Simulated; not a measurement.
Entries from a set of simulations; values are calculated unless marked as measured.

### The 1T-NbTe2 monolayer between two gates

The cell holds 3 atoms: 2 Te and 1 Nb. Cell: a = 3.594 Å, b = 3.594 Å, c = 37.056 Å, α = 90.0°, β = 90.0°, γ = 120.0°. Vacuum lies along c.

- method: plane-wave DFT, PBE-D3(BJ), built-in PAW (and 1 further level or step)
- program: unnamed code
- settings of one run: cutoff 420 eV, 30×30×1 k-mesh, smearing width 0.05 eV, 1 layers, stack 1T-NbTe2 monolayer, gates two, alike, added electrons 0, PAW set soft 2, distance from the layer to a gate 4 Å
- cost: 11 runs, 9.2 min in all on 4 threads of Arm Neoverse V2, shared host (the runs of this entry)
- notes: The program’s warnings: xc potential rough in thin density. The first relaxation ran with spin and lost its moment, and the later runs have none; other magnetic states were not tried. Spin-orbit coupling is left out, which matters for the bands of elements this heavy.
- gap with uncharged gates: none
- gate voltage at 6×10¹³ holes per cm²: -1.54 V
- gate voltage at 11×10¹³ electrons per cm²: +2.78 V
- total capacitance near 9×10¹³ electrons per cm²: 6.38 µF/cm²

Putting 11×10¹³ electrons per cm² on the layer takes +2.78 V on the gates; how far the Fermi level moves against the bands is taken for single layers without spin and with an even electron count alone. Plates 4 Å apart on both sides would give 4.43 µF/cm² in vacuum; the computed total runs from 6.2 to 6.38 µF/cm². A value over that of the plates means that the screening charge has its centre outside the outer atoms; a low density of states works the other way.

[Hosts, paths, dates, database ids (printed as entryN), source tags and the programs' standing remarks are cut or masked in the printed files.]

[Maps of the electrostatic potential energy from the program leave out the sawtooth potential of an applied field or a dipole correction, so their vacuum need not be flat; planar profiles and work functions include it.]
